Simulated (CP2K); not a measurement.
## NEXAFS of pyridazine from linear-response TDDFT

Where do the core excitations of pyridazine lie (C K edge), and which settings decide that?

Calculated with CP2K 2026.2; linear-response TDDFT with core-valence separation, all-electron GAPW.

## (1) Set-up

Bond lengths: C1–C2 1.387 Å, C2–C3 1.382 Å, C3–N4 1.349 Å, N4–N5 1.361 Å, C1–C6 1.381 Å, N5–C6 1.349 Å, C1–H7 1.084 Å, C2–H8 1.084 Å, C3–H9 1.084 Å, C6–H10 1.084 Å. Angles: C1–C2–C3 118.0°, C1–C2–H8 121.2°, C3–C2–H8 120.8°, C2–C1–C6 118.0°, C2–C1–H7 121.2°, C6–C1–H7 120.8°, C2–C3–N4 122.6°, C2–C3–H9 122.0°, N4–C3–H9 115.4°, C3–N4–N5 119.4°, N4–N5–C6 119.4°, C1–C6–N5 122.6°, C1–C6–H10 122.0°, N5–C6–H10 115.4°.

## (2) Geometry

The start structure is a rough guess, built from the bonding pattern.

run.inp reads:

```
&GLOBAL
  PROJECT mol
  RUN_TYPE GEO_OPT
  PRINT_LEVEL LOW
  PREFERRED_DIAG_LIBRARY SCALAPACK
&END GLOBAL
&MOTION
  &GEO_OPT
    OPTIMIZER BFGS
    MAX_ITER 60
    MAX_FORCE 6.0E-4
    MAX_DR 6.0E-3
    RMS_DR 3.0E-3
  &END GEO_OPT
&END MOTION
&FORCE_EVAL
  &DFT
    BASIS_SET_FILE_NAME BASIS_MOLOPT_UZH
    POTENTIAL_FILE_NAME POTENTIAL_UZH
    CHARGE 0
    &MGRID
      CUTOFF 320
      REL_CUTOFF 40
    &END MGRID
    &SCF
      EPS_SCF 1.0E-6
      MAX_SCF 60
    &END SCF
    &XC
      &XC_FUNCTIONAL PBE
      &END XC_FUNCTIONAL
    &END XC
  &END DFT
  &SUBSYS
    &CELL
      ABC 12 12 12
      PERIODIC XYZ
    &END CELL
    &TOPOLOGY
      &CENTER_COORDINATES
      &END CENTER_COORDINATES
    &END TOPOLOGY
    &COORD
      C     0.675100    0.809700    0.063600
      C    -0.711400    0.779200    0.046700
      C    -1.332100   -0.451600   -0.045700
      N    -0.643900   -1.609300   -0.119000
      N     0.716900   -1.579300   -0.102400
      C     1.351400   -0.392500   -0.012900
      H     1.215600    1.746300    0.134600
      H    -1.294200    1.691000    0.104000
      H    -2.411200   -0.550200   -0.064100
      H     2.433900   -0.443400   -0.004900
    &END COORD
    &KIND C
      BASIS_SET TZV2P-MOLOPT-PBE-GTH-q4
      POTENTIAL GTH-PBE-q4
    &END KIND
    &KIND N
      BASIS_SET TZV2P-MOLOPT-PBE-GTH-q5
      POTENTIAL GTH-PBE-q5
    &END KIND
    &KIND H
      BASIS_SET TZV2P-MOLOPT-PBE-GTH-q1
      POTENTIAL GTH-PBE-q1
    &END KIND
  &END SUBSYS
&END FORCE_EVAL
```

On the command line:

```sh
$ OMP_NUM_THREADS=4 cp2k.psmp -i run.inp -o run.out
```

Numbers of over 12 decimals in the logs are rounded to 6 here.

The log of the run:

```text
 [... set-up and first SCF ...]
    16 DIIS/Diag.  0.30E-06    0.8     0.00000052       -44.9625608492 -6.01E-12
  *** SCF run converged in    16 steps ***
  Electronic density on regular grids:        -29.9999999999        0.0000000001
  Core density on regular grids:               29.9999999980       -0.0000000020
  Total charge density on r-space grids:       -0.0000000019
  Total charge density g-space grids:          -0.0000000019
  Overlap energy of the core charge distribution:               2.52588e-06
[...]
Total charge density on r-space grids:       -0.0000000018
  Total charge density g-space grids:          -0.0000000018
  Overlap energy of the core charge distribution:               2.08289e-06
  Self energy of the core charge distribution:               -108.647102
  Core Hamiltonian energy:                                     33.043616
  Hartree energy:                                              43.995095
  Exchange-correlation energy:                                -13.355595
  Total energy:                                               -44.963984
 ENERGY| Total FORCE_EVAL ( QS ) energy [hartree]            -44.963984
```

The job ended after 2 min (4 threads of Arm Neoverse V1, shared host; peak memory 1.1 GiB).

The optimisation converged. Bond lengths (Å): C1–C2 1.387, C1–C6 1.399, C2–C3 1.398, C3–N4 1.344, N4–N5 1.341, N5–C6 1.344, C–H 1.090 to 1.092.

## (3) C K edge, PBEh(45%), aug-cc-pVDZ

One atom of each bonding pattern is excited: C1 (bonded to 2 C and H), counted 2 times and C3 (bonded to C, N and H), counted 2 times.

run.inp reads:

```
&GLOBAL
  PROJECT mol
  RUN_TYPE ENERGY
  PRINT_LEVEL LOW
  PREFERRED_DIAG_LIBRARY SCALAPACK
&END GLOBAL
&FORCE_EVAL
  &DFT
    BASIS_SET_FILE_NAME EMSL_BASIS_SETS
    POTENTIAL_FILE_NAME POTENTIAL
    AUTO_BASIS RI_XAS MEDIUM
    CHARGE 0
    &MGRID
      CUTOFF 300
      REL_CUTOFF 50
      NGRIDS 5
    &END MGRID
    &QS
      METHOD GAPW
    &END QS
    &POISSON
      PERIODIC NONE
      PSOLVER WAVELET
    &END POISSON
    &SCF
      SCF_GUESS ATOMIC
      EPS_SCF 1.0E-07
      MAX_SCF 60
    &END SCF
    &XC
      &XC_FUNCTIONAL
        &HYB_GGA_XC_PBEH
          _BETA 0.45
        &END HYB_GGA_XC_PBEH
      &END XC_FUNCTIONAL
      &HF
        FRACTION 0.45
        &MEMORY
          MAX_MEMORY 6000
        &END MEMORY
      &END HF
    &END XC
    &XAS_TDP
      &DONOR_STATES
        DEFINE_EXCITED BY_INDEX
        ATOM_LIST 1 3
        STATE_TYPES 1s 1s
        N_SEARCH 6
        LOCALIZE
      &END DONOR_STATES
      TAMM_DANCOFF T
      N_EXCITED 30
      GRID C 150 200
      &KERNEL
        RI_REGION 3
        &XC_FUNCTIONAL
          &HYB_GGA_XC_PBEH
            _BETA 0.45
          &END HYB_GGA_XC_PBEH
        &END XC_FUNCTIONAL
        &EXACT_EXCHANGE
          FRACTION 0.45
        &END EXACT_EXCHANGE
      &END KERNEL
    &END XAS_TDP
    &LOCALIZE
    &END LOCALIZE
  &END DFT
  &SUBSYS
    &CELL
      ABC 13 13 13
      PERIODIC NONE
    &END CELL
    &TOPOLOGY
      &CENTER_COORDINATES
      &END CENTER_COORDINATES
    &END TOPOLOGY
    &COORD
      C     0.682717    0.820683    0.067119
      C    -0.704443    0.805784    0.054158
      C    -1.321080   -0.445455   -0.043543
      N    -0.649005   -1.606268   -0.125776
      N     0.692075   -1.593549   -0.117769
      C     1.331329   -0.415384   -0.021487
      H     1.251171    1.747186    0.143881
      H    -1.295054    1.719585    0.116913
      H    -2.408248   -0.545436   -0.057112
      H     2.420538   -0.487146   -0.016385
    &END COORD
    &KIND C
      BASIS_SET aug-cc-pVDZ
      POTENTIAL ALL
    &END KIND
    &KIND N
      BASIS_SET aug-cc-pVDZ
      POTENTIAL ALL
    &END KIND
    &KIND H
      BASIS_SET aug-cc-pVDZ
      POTENTIAL ALL
    &END KIND
  &END SUBSYS
&END FORCE_EVAL
```

The log of the run:

```text
[banner, memory and clock lines left out]
 [... set-up lines ...]
 [... banner ...]
 TOTAL NUMBERS AND MAXIMUM NUMBERS
  Total number of            - Atomic kinds:                                   3
                             - Atoms:                                         10
                             - Shell sets:                                    68
                             - Shells:                                        74
                             - Primitive Cartesian functions:                130
                             - Cartesian basis functions:                    186
                             - Spherical basis functions:                    174
  Maximum angular momentum of the orbital basis functions:                     2
 SCF PARAMETERS         Density guess:                                    ATOMIC
                        max_scf:                                              60
                        max_scf_history:                                       0
                        max_diis:                                              4
                        eps_scf:                                        1.00E-07
                        eps_scf_history:                                0.00E+00
                        eps_diis:                                       1.00E-01
                        eps_eigval:                                     1.00E-05
                        level_shift [a.u.]:                             0.000000
                        Mixing method:                           DIRECT_P_MIXING
                        No outer SCF
 Extrapolation method: initial_guess
 Number of electrons:                                                         42
 Number of occupied orbitals:                                                 21
 Number of molecular orbitals:                                                21
 Number of orbital functions:                                                174
 Number of independent orbital functions:                                    174
 SCF WAVEFUNCTION OPTIMIZATION
  Step     Update method      Time    Convergence         Total energy    Change
     1 P_Mix/Diag. 0.40E+00    8.0     2.16166008      -265.8130905409 -2.66E+02
     2 P_Mix/Diag. 0.40E+00    1.9     1.19588227      -264.8841662880  9.29E-01
     3 P_Mix/Diag. 0.40E+00    1.9     0.67345619      -264.4603377622  4.24E-01
     4 P_Mix/Diag. 0.40E+00    1.9     0.38037527      -264.2566456332  2.04E-01
     5 P_Mix/Diag. 0.40E+00    2.0     0.21491585      -264.1532903718  1.03E-01
     6 P_Mix/Diag. 0.40E+00    2.0     0.12104936      -264.0982912393  5.50E-02
     7 P_Mix/Diag. 0.40E+00    1.9     0.06769762      -264.0679057983  3.04E-02
     8 DIIS/Diag.  0.16E-02    1.9     0.05670317      -264.0506528953  1.73E-02
     9 DIIS/Diag.  0.19E-03    1.9     0.00012026      -264.0262620915  2.44E-02
    10 DIIS/Diag.  0.13E-03    1.9     0.00041287      -264.0262621441 -5.26E-08
    11 DIIS/Diag.  0.84E-04    1.9     0.00014750      -264.0262622296 -8.55E-08
    12 DIIS/Diag.  0.15E-04    1.9     0.00004618      -264.0262622398 -1.02E-08
    13 DIIS/Diag.  0.78E-05    2.0     0.00000892      -264.0262622403 -5.16E-10
    14 DIIS/Diag.  0.47E-05    2.0     0.00000229      -264.0262622404 -8.41E-11
    15 DIIS/Diag.  0.90E-06    2.2     0.00000120      -264.0262622404 -2.58E-11
    16 DIIS/Diag.  0.20E-06    2.1     0.00000039      -264.0262622404 -3.58E-12
    17 DIIS/Diag.  0.74E-07    2.1     0.00000013      -264.0262622404  1.14E-13
    18 DIIS/Diag.  0.59E-07    2.0     0.00000005      -264.0262622404  1.71E-13
  *** SCF run converged in    18 steps ***
  Electronic density on regular grids:        -30.8130283709       11.1869716291
  Core density on regular grids:               42.0000000000       -0.0000000000
  Hard and soft densities (Lebedev):         -218.4432020665     -207.2562301391
  Total Rho_soft + Rho1_hard - Rho1_soft      -42.0000002983
  Total charge density (r-space):              -0.0000002983
  Total Rho_soft + Rho0_soft (g-space):        -0.0000003556
  Overlap energy of the core charge distribution:               7.91865e-06
  Self energy of the core charge distribution:               -217.692036
  Core Hamiltonian energy:                                    -42.483674
  Hartree energy:                                              83.065238
  Exchange-correlation energy:                                 -8.194783
  Hartree-Fock Exchange energy:                               -15.868651
  GAPW| Exc from hard and soft atomic rho1:                   -12.559657
  GAPW| local Eh = 1 center integrals:                        -50.292706
  Total energy:                                              -264.026262
  !===========================================================================!
  !                              XAS TDP                                      !
  !    Starting TDDFPT driven X-rays absorption spectroscopy calculations     !
  !===========================================================================!
  # Create and initialize the XAS_TDP environment
 LOCALIZE| The spread relative to a set of orbitals is computed
 LOCALIZE| Orbitals to be localized: Those with index between          1 and        6
 LOCALIZE| Spread defined by the Berry phase operator
 LOCALIZE| Optimal unitary transformation generated by Jacobi algorithm
  XAS_TDP| Reference calculation: Restricted Closed-Shell Kohn-Sham
  XAS_TDP| Tamm-Dancoff Approximation (TDA): On
  XAS_TDP| Transition Dipole Representation: VELOCITY
  XAS_TDP| EPS_PGF_XAS: 1.0E-05 (= EPS_PGF_ORB)
  XAS_TDP| EPS_FILTER: 1.0E-10
  XAS_TDP| Radial Grid(s) Info: Kind,  na,  nr
                                   C, 150, 200
  XAS_TDP| RI Region's Radius:  3.00 Ang
  XAS_TDP| XC Kernel Functional(s) used for the kernel:
 [... set-up lines ...]
  XAS_TDP| Exact Exchange Kernel: Yes
  EXACT_EXCHANGE| Scale: 0.450
  EXACT_EXCHANGE| Potential : Coulomb
  EXACT_EXCHANGE| EPS_SCREENING: 1.0E-08
  XAS_TDP| Overlap matrix occupation:  1.00
  # Localizing core orbitals for better identification
    Spread Functional     sum_in -w_i ln(|z_in|^2)    sum_in w_i(1-|z_in|^2)
                          sum_in w_i(1-|z_in|^2)/n
    Initial Spread (Berry) :                 6.5578178588        6.3040552724
                                             1.0506758787
    Localization by iterative Jacobi rotation
    Localization  for spin   1 converged in      3 iterations
    Spread Functional     sum_in -w_i ln(|z_in|^2)    sum_in w_i(1-|z_in|^2)
                          sum_in w_i(1-|z_in|^2)/n
    Total Spread (Berry) :                   0.5354774256        0.5349456889
                                             0.0891576148
  # Diagonalize localized MOs wrt the KS matrix in the subspace of each excited
    atom for better donor state identification.
  # Assign the relevant subset of the    6  lowest energy MOs to excited atoms
                    Associated    Associated        Distance to   MO spread (Ang^2)
  Spin  MO index    atom index     atom kind    MO center (Ang)   -w_i ln(|z_ij|^2)
     1         3             3             C          5.076E-05           2.757E-02
     1         6             1             C          1.174E-05           2.757E-02
  # Integrating the xc kernel on the atomic grids ...
      Excited atom, natoms in RI_REGION:
                 1                    9
                 3                    8
  # Computing the RI 3-center Coulomb integrals ...
  # Computing the RI 3-center Exchange integrals for batch    1(/   1) of 2 atoms of kind: C
  # Start of calculations for donor state of type 1s for atom   1 of kind C
    The following localized MO(s) have been associated with the donor state(s)
    based on the overlap with the components of a minimal STO basis:
                                             Spin   MO index     overlap(sum)
                                                1          6          0.98220
    The next best overlap for spin 1 is 0.00000 for MO with index    1
    Mulliken population analysis retricted to the associated MO(s) yields:
                                                  Spin  MO index     charge
                                                     1         6      0.981
    Calculations done:
    First singlet XAS excitation energy (eV):                281.127329
  # Start of calculations for donor state of type 1s for atom   3 of kind C
    The following localized MO(s) have been associated with the donor state(s)
    based on the overlap with the components of a minimal STO basis:
                                             Spin   MO index     overlap(sum)
                                                1          3          0.98691
    The next best overlap for spin 1 is 0.00000 for MO with index    1
    Mulliken population analysis retricted to the associated MO(s) yields:
                                                  Spin  MO index     charge
                                                     1         3      0.986
    Calculations done:
    First singlet XAS excitation energy (eV):                281.679691
  !===========================================================================!
  !     End of TDDFPT driven X-rays absorption spectroscopy calculations      !
  !===========================================================================!
 ENERGY| Total FORCE_EVAL ( QS ) energy [hartree]           -264.026262
```

Elapsed: 50 s, on 4 threads; peak memory 2 GiB; 2.3 min of CPU time.

174 basis functions. The leading line of an atom is its first one with 35 % of the strongest within 2.5 eV of its lowest line over the strength cut. The first lines with a strength over 0.0015, states within 0.01 eV together:

```csv
atom,energy (eV),states,"strength, one atom"
"C1 (bonded to 2 C and H), 2 alike",281.13,1,0.0521
,284.73,1,0.0124
,286.25,1,0.0026
,286.55,1,0.0050
,286.68,1,0.0031
,287.38,1,0.0017
,287.61,1,0.0058
"C3 (bonded to C, N and H), 2 alike",281.68,1,0.0550
,285.29,1,0.0116
,286.26,1,0.0034
,286.99,1,0.0042
,287.05,1,0.0032
,287.75,1,0.0022
,288.10,1,0.0043
```

On this uncorrected scale the thresholds (GW2X ionisation energy less its shift, from the run below) lie at C1 287.1 and C3 287.4 eV; lines above them are discretised continuum.

Broadened with Gaussians of full width 0.5 eV, alike atoms added (oscillator strength per eV; rows of zeros left out):

```csv
E (eV),sum,C1,C3
280.50,0.003,0.003,0.000
280.75,0.041,0.041,0.000
281.00,0.164,0.163,0.001
281.25,0.192,0.165,0.027
281.50,0.186,0.042,0.144
281.75,0.197,0.003,0.194
282.00,0.067,0.000,0.067
282.25,0.006,0.000,0.006
282.75,0.001,0.000,0.001
283.00,0.006,0.002,0.004
283.25,0.008,0.004,0.004
283.50,0.003,0.003,0.001
284.25,0.004,0.004,0.000
284.50,0.025,0.025,0.000
284.75,0.048,0.046,0.002
285.00,0.038,0.021,0.017
285.25,0.045,0.003,0.042
285.50,0.027,0.001,0.027
285.75,0.008,0.003,0.005
286.00,0.016,0.010,0.006
286.25,0.033,0.020,0.013
286.50,0.041,0.031,0.010
286.75,0.040,0.024,0.016
287.00,0.037,0.008,0.029
287.25,0.029,0.011,0.018
287.50,0.037,0.028,0.008
287.75,0.053,0.034,0.019
288.00,0.071,0.025,0.046
288.25,0.066,0.016,0.051
288.50,0.039,0.009,0.030
288.75,0.034,0.014,0.020
289.00,0.042,0.028,0.015
289.25,0.037,0.030,0.008
289.50,0.023,0.016,0.007
289.75,0.038,0.025,0.013
290.00,0.095,0.062,0.033
290.25,0.121,0.070,0.051
290.50,0.082,0.030,0.052
290.75,0.048,0.007,0.041
291.00,0.024,0.005,0.019
291.25,0.015,0.005,0.010
291.50,0.022,0.015,0.007
291.75,0.050,0.036,0.014
292.00,0.055,0.028,0.027
```

## (4) GW2X correction, C K edge

Changed: GW2X switched on. The orbitals of the earlier run with this functional and basis are copied in, so most of the SCF is skipped.

Changes to run.inp since step 3:

```diff
@@ -25,3 +25,3 @@
     &SCF
-      SCF_GUESS ATOMIC
+      SCF_GUESS RESTART
       EPS_SCF 1.0E-07
@@ -64,2 +64,4 @@
       &END KERNEL
+      &GW2X
+      &END GW2X
     &END XAS_TDP
```

The log of the run:

```text
 [... SCF ...]
 Total energy:                                              -264.026262
 [...]
  # Start of calculations for donor state of type 1s for atom   1 of kind C
    The following localized MO(s) have been associated with the donor state(s)
    based on the overlap with the components of a minimal STO basis:
                                             Spin   MO index     overlap(sum)
                                                1          6          0.98220
    The next best overlap for spin 1 is 0.00000 for MO with index    1
    Mulliken population analysis retricted to the associated MO(s) yields:
                                                  Spin  MO index     charge
                                                     1         6      0.981
    - GW2X correction for donor MO with spin  1 and MO index    6:
                             iteration                convergence (eV)
                                     1                       11.136309
                                     2                        2.080965
                                     3                        0.028240
                                     4                        0.000005
      Final GW2X shift for this donor MO (eV):   5.861201
    Calculations done:
    First singlet XAS excitation energy (eV):                286.988529
    Ionization potentials for XPS (GW2X):                    292.963888
  # Start of calculations for donor state of type 1s for atom   3 of kind C
    The following localized MO(s) have been associated with the donor state(s)
    based on the overlap with the components of a minimal STO basis:
                                             Spin   MO index     overlap(sum)
                                                1          3          0.98691
    The next best overlap for spin 1 is 0.00000 for MO with index    1
    Mulliken population analysis retricted to the associated MO(s) yields:
                                                  Spin  MO index     charge
                                                     1         3      0.986
    - GW2X correction for donor MO with spin  1 and MO index    3:
                             iteration                convergence (eV)
                                     1                       11.202617
                                     2                        2.032774
                                     3                        0.026349
                                     4                        0.000004
      Final GW2X shift for this donor MO (eV):   5.842597
    Calculations done:
    First singlet XAS excitation energy (eV):                287.522288
    Ionization potentials for XPS (GW2X):                    293.232609
  !===========================================================================!
  !     End of TDDFPT driven X-rays absorption spectroscopy calculations      !
  !===========================================================================!
 ENERGY| Total FORCE_EVAL ( QS ) energy [hartree]           -262.666840
```

Run time: 18 s. Hardware: 4 threads; peak memory 2 GiB; 51 s of CPU time.

The closing ENERGY line (-262.667 Ha) differs from the SCF total energy (-264.026 Ha); it is printed after the GW2X step and isn't used here.

Against PBEh(45%) in aug-cc-pVDZ, the leading lines move by +5.86 eV (C1, to 286.99) and +5.84 eV (C3, to 287.52).

```csv
atom,GW2X shift (eV),core ionisation energy (eV),leading line (eV),term value (eV)
C1,5.86,292.96,286.99,5.97
C3,5.84,293.23,287.52,5.71
```

(Continued in part 2 of 2.)

[Banner, clock and machine lines of the logs are left out without a mark of their own.]

[Logs are printed without paths, hosts, clocks, repeated set-up lines and the standing remarks that a program may print on its own settings, such as how far it seeks lower states.]

[Hosts, paths, dates, database ids (printed as entryN), source tags and the programs' standing remarks are cut or masked in the printed files.]
